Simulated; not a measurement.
# 1T-GeS2 bilayer (AA) in a perpendicular field

Aim: how the 1T-GeS2 bilayer (AA) screens a field along its normal, and what the field does to its bands. A positive field points along +c.

Program: an electronic-structure code. Level of theory: plane-wave DFT, PBEsol-D3(BJ), built-in PAW, in the first sound run; inputs show where later runs differ. Results are calculated unless marked as measured.

## 1. The starting structure

The cell holds 6 atoms: 4 S and 2 Ge. Its edges and angles: a = 3.450 Å, b = 3.450 Å, c = 44.178 Å, α = 90.0°, β = 90.0°, γ = 120.0°. Regions: layer 1: 1T-GeS2, 3 atoms (2 S and 1 Ge); layer 2: 1T-GeS2, 3 atoms (2 S and 1 Ge). Vacuum lies along c.

## 2. Relaxing the slab

The starting cell is a guess, so the in-plane lattice and the atoms are relaxed first, with the slab cut off from its images along the normal.

Contents of input.yaml:

```yaml
crystal:
  lattice:
    - [3.45, 0.0, 0.0]
    - [-1.725, 2.9877876431, 0.0]
    - [0.0, 0.0, 44.1777087641]
  atoms:
    - { symbol: S, position: [0.6666666667, 0.3333333333, 0.4255539847] }
    - { symbol: Ge, position: [0.0, 0.0, 0.4458001047] }
    - { symbol: S, position: [0.3333333333, 0.6666666667, 0.4660462246] }
    - { symbol: S, position: [0.6666666667, 0.3333333333, 0.5339537754] }
    - { symbol: Ge, position: [0.0, 0.0, 0.5541998953] }
    - { symbol: S, position: [0.3333333333, 0.6666666667, 0.5744460153] }
  periodic: [true, true, false]
kpoints:
  mp_grid: { grid: [12, 12, 1] }
hamiltonian:
  xc: pbesol
  dispersion: d3bj
scf:
  occupations: { method: fermi_dirac, width: 0.05 }
  convergence: { dr2_threshold: 1.0e-09 }
relax:
  f_tol: 0.004
  max_steps: 90
  cell: {}
output:
  write_potential: true
  write_density: true
  volumetric_format: npy
```

The run is started by

```console
$ dft run input.yaml --threads 4 --pin off --max-ram 6144MiB --backend cpu --events-out ev --progress --plain --runs-dir out
```

Numbers of over 12 decimals in the logs are rounded to 6 here.

The program printed:

```text
Warning: relax.cell: scf.convergence.dr2_threshold = 1e-9 eV is looser than the 2.183243817e-10 eV advised for a relaxation that steers and ends on the stress (1e-10 eV for each atom of the cell: 6, times the square of relax.cell.stress_2d_tol = 0.05 N/m over 16.6 Å (the atoms' height at the walk's start and 5 Å past either face), 3.016e-2 GPa, over a crystal's default 0.05). What an SCF threshold leaves in a stress goes as its square root, and in the free energy as the threshold itself, and one threshold admits the most on a small cell: [figures from the program's tests cut] Set scf.convergence.dr2_threshold to 2.183243817e-10 eV or tighter. [rest of the remark cut]
Engine: dft, aarch64-unknown-linux-gnu
Pseudopotentials: kind: paw
Pseudopotential: S, paw, valence charge 6, recommended cutoff 420 eV (normal), S.paw
Pseudopotential: Ge, paw, valence charge 14, recommended cutoff 420 eV (normal), Ge.paw
Functional definition: PBEsol
  exchange = pbesol_x
  correlation = pbesol_c
Crystal: 6 atoms, lattice volume = 455.378 Å³
Basis set: ecut = 420 eV, 8847 PW (Γ), exchange–correlation on 48×48×600 points (8 copies of the dense FFT grid, shifted against one another)
Bands: 32, of which v1, the nominal top of the filled ones, is band 26 counted from 1 (25 counted from 0)
Symmetry: 12 space group operations
Space group: P-3m1 (ITA 164), of the structure as read, at distance tolerance 7.7e-5 Å
k-points: 19 of 144
Non-local potential: S, projectors of the file, l = 0: 2, l = 1: 2, l = 2: 2
Non-local potential: Ge, projectors of the file, l = 0: 2, l = 1: 2, l = 2: 3, l = 3: 1
PAW form: soft (Blöchl's): semilocal exchange-correlation on the pseudo side does not see the compensation charge
PAW frozen core: S, regenerated for the run's functional, and the local potential with it (the file was generated under x = pbe(κ = 0.804, μ = 0.219515), c = pbe(β = 0.066725))
PAW frozen core: Ge, regenerated for the run's functional, and the local potential with it (the file was generated under x = pbe(κ = 0.804, μ = 0.219515), c = pbe(β = 0.066725))
PAW one-centre angular grid: S, 110 points (default); XC on 64 Gauss nodes
PAW one-centre angular grid: Ge, 590 points (default); XC on 64 Gauss nodes
Initial density: superposition of atomic densities (neutral atoms: chi_scale 0, normalization atom), corrected by the library's trained network
Initial wavefunctions: pseudopotential atomic-orbital guess
Functional: x = pbesol(κ = 0.804, μ = 0.123457), c = pbesol(β = 0.046)
SCF iter   1: F=—  HF=-12043.612844 eV  |F-HF|=—  |Δ(HF+E_count)|=         —  Δρ=3.31e-3  dr2=8.19e-2  ethr=1.77e-3  ⟨swp⟩=16.2  Hψ=5017  notcnv=0
preconditioner: auto → Resta (q_TF=auto, 1.900 Å⁻¹)  ε∞=1.5  [insulator: Δε(μ)=0.719 eV  Ē_g=17.982 eV  σ=0.050 eV  W_gap=1.00  n_scr=26 (ndim 8)  ℏωp=12.5 eV  f_vac=0.764  D(μ)=0.00/eV (n_scr^D=0)  ε∞_Penn≈1.5  vacuum switching on, ρ_ref=2.3e-2 e/Å³]
SCF iter   2: F=—  HF=-12043.599433 eV  |F-HF|=—  |Δ(HF+E_count)|=   1.34e-2  Δρ=1.50e-3  dr2=5.02e-2  ethr=1.57e-4  ⟨swp⟩=4.9  Hψ=1569  notcnv=0  defer=19
SCF iter   3: F=—  HF=-12043.594399 eV  |F-HF|=—  |Δ(HF+E_count)|=   5.03e-3  Δρ=8.72e-4  dr2=1.21e-2  ethr=9.66e-5  ⟨swp⟩=3.8  Hψ=967  notcnv=0  defer=19
SCF iter   4: F=—  HF=-12043.593938 eV  |F-HF|=—  |Δ(HF+E_count)|=   4.61e-4  Δρ=4.35e-4  dr2=1.64e-3  ethr=2.32e-5  ⟨swp⟩=2.5  Hψ=839  notcnv=0  defer=19
SCF iter   5: F=—  HF=-12043.594337 eV  |F-HF|=—  |Δ(HF+E_count)|=   3.99e-4  Δρ=1.09e-4  dr2=4.69e-5  ethr=3.15e-6  ⟨swp⟩=3.6  Hψ=1206  notcnv=0  defer=19
SCF iter   6: F=—  HF=-12043.594371 eV  |F-HF|=—  |Δ(HF+E_count)|=   3.42e-5  Δρ=2.68e-5  dr2=4.38e-6  ethr=9.03e-8  ⟨swp⟩=3.2  Hψ=1321  notcnv=0  defer=19
SCF iter   7: F=—  HF=-12043.594253 eV  |F-HF|=—  |Δ(HF+E_count)|=   1.18e-4  Δρ=7.88e-6  dr2=2.66e-7  ethr=8.42e-9  ⟨swp⟩=3.0  Hψ=1338  notcnv=0  defer=19
SCF iter   8: F=—  HF=-12043.594253 eV  |F-HF|=—  |Δ(HF+E_count)|=   1.46e-7  Δρ=2.40e-6  dr2=2.15e-8  ethr=5.11e-10  ⟨swp⟩=3.6  Hψ=1353  notcnv=0  defer=19
SCF iter   9: F=—  HF=-12043.594253 eV  |F-HF|=—  |Δ(HF+E_count)|=   8.84e-9  Δρ=4.44e-7  dr2=1.02e-9  ethr=4.13e-11  ⟨swp⟩=2.5  Hψ=1182  notcnv=0  defer=19
SCF iter  10: F=-12043.594253 eV  HF=-12043.594253 eV  |F-HF|=3.42e-10  |Δ(HF+E_count)|=   4.99e-9  Δρ=1.03e-7  dr2=8.31e-11  ethr=1.92e-12  ⟨swp⟩=12.5  Hψ=5187  notcnv=0
SCF 1 converged in 10 iterations: F = -12043.594253 eV  dr2 = 8.31e-11
  greatest PAW one-centre occupation: 0.999 electrons in one spin orbital (limit 2), on the Ge atom at site 4 (counted from 0), in its partial waves of l = 2
relax step   1: F+E_penalty+E_count = -12043.59425279 eV  Δ(F+E_penalty+E_count) = +0.000e0 eV  max|allowed force component| = 5.819e0 eV/Å  Δτ_max = 0.0000 Å  P = +42.698 N/m  Ω = 455.378 Å³  fix = [c, alpha, beta]  reactions: c +0.000 N/m  (10 SCF iters, accepted)
Crystal: 6 atoms, lattice volume = 467.141 Å³
Basis set: ecut = 420 eV, 9093 PW (Γ), exchange–correlation on 48×48×600 points (8 copies of the dense FFT grid, shifted against one another)
Initial density: handed on by an earlier stage of this run
Initial wavefunctions: those handed on with the density
iter 1 solved again at ethr=7.12e-4 eV; its pass at ethr=3.10e-3 eV (dr2=3.70e-1 eV) is discarded
SCF iter   1: F=—  HF=-12047.569866 eV  |F-HF|=—  |Δ(HF+E_count)|=         —  Δρ=7.11e-3  dr2=3.70e-1  ethr=7.12e-4  ⟨swp⟩=2.0  Hψ=4815  notcnv=0
preconditioner: auto → LDOS  [insulator: Δε(μ)=0.149 eV  Ē_g=17.439 eV  σ=0.050 eV  W_gap=0.59  n_scr=26 (ndim 8)  ℏωp=12.4 eV  f_vac=0.757  D(μ)=0.53/eV (n_scr^D=6)  ε∞_Penn≈1.5  β→1.0]
SCF iter   2: F=—  HF=-12047.682905 eV  |F-HF|=—  |Δ(HF+E_count)|=   1.13e-1  Δρ=6.68e-3  dr2=7.00e-1  ethr=7.12e-4  ⟨swp⟩=6.2  Hψ=1863  notcnv=0  defer=3
SCF iter   3: F=—  HF=-12047.482069 eV  |F-HF|=—  |Δ(HF+E_count)|=   2.01e-1  Δρ=1.20e-3  dr2=1.75e-2  ethr=7.12e-4  ⟨swp⟩=4.3  Hψ=1349  notcnv=0  defer=19
SCF iter   4: F=—  HF=-12047.478091 eV  |F-HF|=—  |Δ(HF+E_count)|=   3.98e-3  Δρ=3.80e-4  dr2=1.95e-3  ethr=3.36e-5  ⟨swp⟩=3.4  Hψ=1492  notcnv=0  defer=18
SCF iter   5: F=—  HF=-12047.477560 eV  |F-HF|=—  |Δ(HF+E_count)|=   5.31e-4  Δρ=9.71e-5  dr2=2.60e-5  ethr=3.76e-6  ⟨swp⟩=2.9  Hψ=1243  notcnv=0  defer=18
SCF iter   6: F=—  HF=-12047.477510 eV  |F-HF|=—  |Δ(HF+E_count)|=   5.00e-5  Δρ=3.73e-5  dr2=1.14e-5  ethr=5.00e-8  ⟨swp⟩=3.4  Hψ=1528  notcnv=0  defer=18
SCF iter   7: F=—  HF=-12047.477502 eV  |F-HF|=—  |Δ(HF+E_count)|=   7.61e-6  Δρ=7.86e-6  dr2=2.16e-7  ethr=2.19e-8  ⟨swp⟩=2.7  Hψ=1174  notcnv=0  defer=18
[...]
SCF iter   9: F=-12049.128108 eV  HF=-12049.128108 eV  |F-HF|=2.39e-9  |Δ(HF+E_count)|=   3.46e-8  Δρ=2.69e-7  dr2=2.16e-10  ethr=1.92e-12  ⟨swp⟩=12.1  Hψ=5234  notcnv=0
SCF 3 converged in 9 iterations: F = -12049.128108 eV  dr2 = 2.16e-10
relax step   3: F+E_penalty+E_count = -12049.12810792 eV  Δ(F+E_penalty+E_count) = -1.651e0 eV  max|allowed force component| = 1.166e0 eV/Å  Δτ_max = 0.1944 Å  P = +0.416 N/m  Ω = 460.119 Å³  energy of the carried Pulay correction = -2.288e-4 eV  fix = [c, alpha, beta]  reactions: c +0.000 N/m  (9 SCF iters, accepted)
[...]
relax step   4: F+E_penalty+E_count = -12049.38236605 eV  Δ(F+E_penalty+E_count) = -2.543e-1 eV  max|allowed force component| = 3.639e-1 eV/Å  Δτ_max = 0.1944 Å  P = -0.664 N/m  Ω = 445.329 Å³  energy of the carried Pulay correction = +4.930e-4 eV  fix = [c, alpha, beta]  reactions: c -0.000 N/m  (11 SCF iters, accepted)
[...]
relax step   5: F+E_penalty+E_count = -12049.47289835 eV  Δ(F+E_penalty+E_count) = -9.053e-2 eV  max|allowed force component| = 2.071e-1 eV/Å  Δτ_max = 0.1937 Å  P = -1.619 N/m  Ω = 442.077 Å³  energy of the carried Pulay correction = +6.548e-4 eV  fix = [c, alpha, beta]  reactions: c -0.000 N/m  (10 SCF iters, accepted)
[...]
relax step   6: F+E_penalty+E_count = -12049.48756485 eV  Δ(F+E_penalty+E_count) = -1.467e-2 eV  max|allowed force component| = 7.889e-2 eV/Å  Δτ_max = 0.0686 Å  P = -0.706 N/m  Ω = 437.993 Å³  energy of the carried Pulay correction = +8.598e-4 eV  fix = [c, alpha, beta]  reactions: c -0.000 N/m  (10 SCF iters, accepted)
[...]
relax step   7: F+E_penalty+E_count = -12049.48950307 eV  Δ(F+E_penalty+E_count) = -1.938e-3 eV  max|allowed force component| = 3.006e-3 eV/Å  Δτ_max = 0.0196 Å  P = +0.034 N/m  Ω = 435.599 Å³  energy of the carried Pulay correction = +9.809e-4 eV  fix = [c, alpha, beta]  reactions: c +0.000 N/m  (8 SCF iters, accepted)
[...]
relax step   8: F+E_penalty+E_count = -12049.48952810 eV  Δ(F+E_penalty+E_count) = -2.503e-5 eV  max|allowed force component| = 1.271e-3 eV/Å  Δτ_max = 0.0035 Å  P = +0.023 N/m  Ω = 435.582 Å³  energy of the carried Pulay correction = +9.818e-4 eV  fix = [c, alpha, beta]  reactions: c +0.000 N/m  (7 SCF iters, accepted)
Initial wavefunctions: pseudopotential atomic-orbital guess (no wavefunctions were taken with the density)
iter 1 solved again at ethr=4.66e-7 eV; its pass at ethr=3.10e-3 eV (dr2=2.42e-4 eV) is discarded
SCF iter   1: F=—  HF=-12049.489054 eV  |F-HF|=—  |Δ(HF+E_count)|=         —  Δρ=1.28e-5  dr2=1.58e-7  ethr=4.66e-7  ⟨swp⟩=5.7  Hψ=7102  notcnv=0
eigensolver tolerance schedule: the retry pair's looser diagonalisation over-reported the residual by 1528.78 of it (diagonalisation noise at 0.30 of the residual, at the tolerance the schedule requests for it); recorded, not acted on — ethr = c·dr2/N_el stays at c = 1.0e-1
SCF iter   2: F=—  HF=-12049.488909 eV  |F-HF|=—  |Δ(HF+E_count)|=   1.44e-4  Δρ=9.02e-6  dr2=1.25e-7  ethr=3.05e-10  ⟨swp⟩=4.1  Hψ=1793  notcnv=0
SCF iter   3: F=—  HF=-12049.488909 eV  |F-HF|=—  |Δ(HF+E_count)|=   7.38e-8  Δρ=2.21e-6  dr2=1.03e-8  ethr=2.39e-10  ⟨swp⟩=2.9  Hψ=1128  notcnv=0
SCF iter   4: F=—  HF=-12049.488909 eV  |F-HF|=—  |Δ(HF+E_count)|=   1.22e-9  Δρ=7.22e-7  dr2=1.39e-8  ethr=1.98e-11  ⟨swp⟩=3.0  Hψ=1329  notcnv=0
SCF iter   5: F=—  HF=-12049.488909 eV  |F-HF|=—  |Δ(HF+E_count)|=   1.37e-9  Δρ=4.39e-7  dr2=6.03e-9  ethr=1.98e-11  ⟨swp⟩=2.3  Hψ=865  notcnv=0
SCF iter   6: F=-12049.488909 eV  HF=-12049.488909 eV  |F-HF|=3.49e-10  |Δ(HF+E_count)|=  5.38e-10  Δρ=1.20e-7  dr2=1.84e-10  ethr=1.92e-12  ⟨swp⟩=12.8  Hψ=5136  notcnv=0
SCF 9 converged in 6 iterations: F = -12049.488909 eV  dr2 = 1.84e-10
relax step   9: F+E_penalty+E_count = -12049.48890929 eV  Δ(F+E_penalty+E_count) = +6.188e-4 eV  max|allowed force component| = 1.176e-3 eV/Å  Δτ_max = 0.0000 Å  P = +0.011 N/m  Ω = 435.582 Å³  fix = [c, alpha, beta]  reactions: c +0.000 N/m  stress off target by 1.14e-2 N/m on what of the cell is left free  SCF on the basis re-selected at this cell (its energy is not comparable with the rows above)  (6 SCF iters)
basis re-selected at this cell: Δ(F+E_penalty+E_count) = +6.188e-4 eV, ΔP = -0.011 N/m vs the last step (what re-selecting the basis moved, of the pressure what is left beyond the Pulay correction that the steps carried, after the strain that the cell walked since its last selection, with what the two solves' SCF thresholds leave and, on support functions, any second-order correction that the steps lacked; it is no m [...]
WARN: The output density's exchange-correlation potential varies sharply where the density is thin. Do not read a vacuum level from v_tot or v_xc, or from such a field of the output density. On a cell that repeats whose density bears no net charge and no dipole along the vacuum's axis use v_es (v_loc + v_h of the components); under efield.dipole_correction with no amplitude use v_es + v_field, which holds any externa [...]
SCF converged after 6 iterations
Free energy (F): -12049.488909 eV
Harris-Foulkes:  -12049.488909 eV  (|F-HF|=3.49e-10)
Internal energy: -12049.488738 eV  (E = F + TS)
E sigma→0 (E₀):  -12049.488823 eV
Entropy (-TS):   -0.000172 eV (-0.029 meV/atom)
Fermi energy:    -5.958364 eV
--- Per-component energies (eV) ---
  E_band       = -996.435571
  E_kinetic    = 651.971120
  E_local      = -195511.306427  (includes V_loc(G=0)·N_el)
  E_nonlocal   = 961.514110
  E_hartree    = 97018.325071
  E_xc         = -534.228555
  E_vxc        = -478.970438  (∫ρ·V_xc dr)
  E_paw        = -6300.906808  (= ΣΔE_a)
  E_vpaw       = -656.297105  (= ΣTr[D̂ρ^β])
  E_aug_tail   = 0.000696  (compensation charges beyond the density's cutoff)
  E_ewald      = 91664.420897
  E_disp       = -1.362512  (pairwise vdW)
  E_core_change = 2.083670  (= ΣΔE_core)
  E_smearing   = -0.000172  (= −TS)
  E_closure    = 0.000000  (closes the sum)
  Σ components = -12049.488909   (vs F -12049.488909, Δ=0.00e0)
--- Forces (eV/Å), atoms counted from 1 ---
  atom   1  S      0.00000000    -0.00000000    -0.00029313
  atom   2  Ge     0.00000000     0.00000000    -0.00069407
  atom   3  S      0.00000000     0.00000000    -0.00117584
  atom   4  S      0.00000000    -0.00000000     0.00117584
  atom   5  Ge     0.00000000    -0.00000000     0.00069407
  atom   6  S      0.00000000     0.00000000     0.00029313
  max |Σ_I F_I| component: 1.85e-17 eV/Å
--- 2D stress c σ (N/m, compression-positive) ---
        0.011422      -0.000000      -0.000000
        0.000000       0.011422      -0.000000
       -0.000000      -0.000000       0.000000
  P = ½ c Tr σ = 0.0114 N/m
--- Band table (eV; the first three rows and the last of 19) ---
  k-point 0: bands = [... 22 lower, -6.5723, -6.5723, -6.4868, -6.4868, -3.9801, -3.3440, -2.2949, -2.2489, ... 2 higher]
  k-point 1: bands = [... 22 lower, -6.8842, -6.7266, -6.4269, -6.3231, -3.5230, -3.2486, -1.8848, -1.8111, ... 2 higher]
  k-point 2: bands = [... 22 lower, -7.7510, -6.7567, -6.4330, -6.2770, -3.7206, -3.4099, -1.5935, -1.2554, ... 2 higher]
  k-point 18: bands = [... 22 lower, -7.8938, -7.8938, -7.0983, -7.0983, -4.7047, -3.8895, -0.7861, -0.7861, ... 2 higher]
  the weakly bound empty levels are not read free of the cell's end (no_gap_told)
--- Relaxed structure (8 steps of the walk, 8 accepted, 1 SCFs on fresh bases) ---
  F+E_penalty+E_count = -12049.48890929 eV   max|allowed force component| = 1.176e-3 eV/Å   (the final SCF, on the basis selected at the relaxed cell)
  cell:  # Å, volume = 435.5816 Å³
    - [3.374177, 0, 0]
    - [-1.687088, 2.922123, 0]
    - [0, 0, 44.1777087641]
  atoms:
    - { symbol: S, position: [0.666667, 0.333333, 0.406077] }
    - { symbol: Ge, position: [0, 0, 0.437589] }
    - { symbol: S, position: [0.333333, 0.666667, 0.469075] }
    - { symbol: S, position: [0.666667, 0.333333, 0.530925] }
    - { symbol: Ge, position: [0, 0, 0.562411] }
    - { symbol: S, position: [0.333333, 0.666667, 0.593923] }
```

Run time: 46 s. Hardware: 4 threads of Arm Neoverse V2, shared host; peak memory 0.95 GiB; 2.8 min of CPU time.

The steps of the relaxation:

```
step  energy less that of the first step (eV)  largest force component (eV/Å)  volume (Å³)
   1                                   0.0000                          5.8188       455.38
   2                                  -3.8831                          3.3089       467.14
   3                                  -5.5339                          1.1665       460.12
   4                                  -5.7881                          0.3639       445.33
   5                                  -5.8786                          0.2071       442.08
   6                                  -5.8933                          0.0789       437.99
   7                                  -5.8953                          0.0030       435.60
   8                                  -5.8953                          0.0013       435.58
  9*                                  -5.8947                          0.0012       435.58
```

Relaxation steps marked * repeat the geometry before them on a plane-wave basis chosen anew for their cell, so energy and pressure can jump there.

The run keeps the 12 symmetry operations that it works with, so distortions that break them were not tested.

```
cell as run  before  after  change
      a (Å)   3.450  3.374  -2.2 %
      b (Å)   3.450  3.374  -2.2 %
```

The atoms that moved most (Å, along periodic axes as changes of fractional coordinates times the final cell, across vacuum about the mean position):

```
atom     dx     dy      dz  length
  S1  0.000  0.000  -0.860   0.860
  S6  0.000  0.000   0.860   0.860
 Ge2  0.000  0.000  -0.363   0.363
 Ge5  0.000  0.000   0.363   0.363
  S3  0.000  0.000   0.134   0.134
  S4  0.000  0.000  -0.134   0.134
```

The relaxed structure:

```xyz
6
Lattice="3.3742 0.0000 0.0000 -1.6871 2.9221 0.0000 0.0000 0.0000 44.1777" Properties=species:S:1:pos:R:3
S     1.6871    0.9740   17.9395
Ge    0.0000    0.0000   19.3317
S     0.0000    1.9481   20.7227
S     1.6871    0.9740   23.4551
Ge    0.0000    0.0000   24.8460
S     0.0000    1.9481   26.2382
```

This step gave:

| Item | Value |
| --- | --- |
| energy at zero smearing | -12049.4888 eV |

The lattice constant a goes from 3.450 to 3.374 Å.

(Part 1 of 4 ends here.)

[Logs are printed without paths, hosts, clocks, repeated set-up lines and the standing remarks that a program may print on its own settings, such as how far it seeks lower states.]

[Hosts, paths, dates, database ids (printed as entryN), source tags and the programs' standing remarks are cut or masked in the printed files.]

[Maps of the electrostatic potential energy from the program leave out the sawtooth potential of an applied field or a dipole correction, so their vacuum need not be flat; planar profiles and work functions include it.]
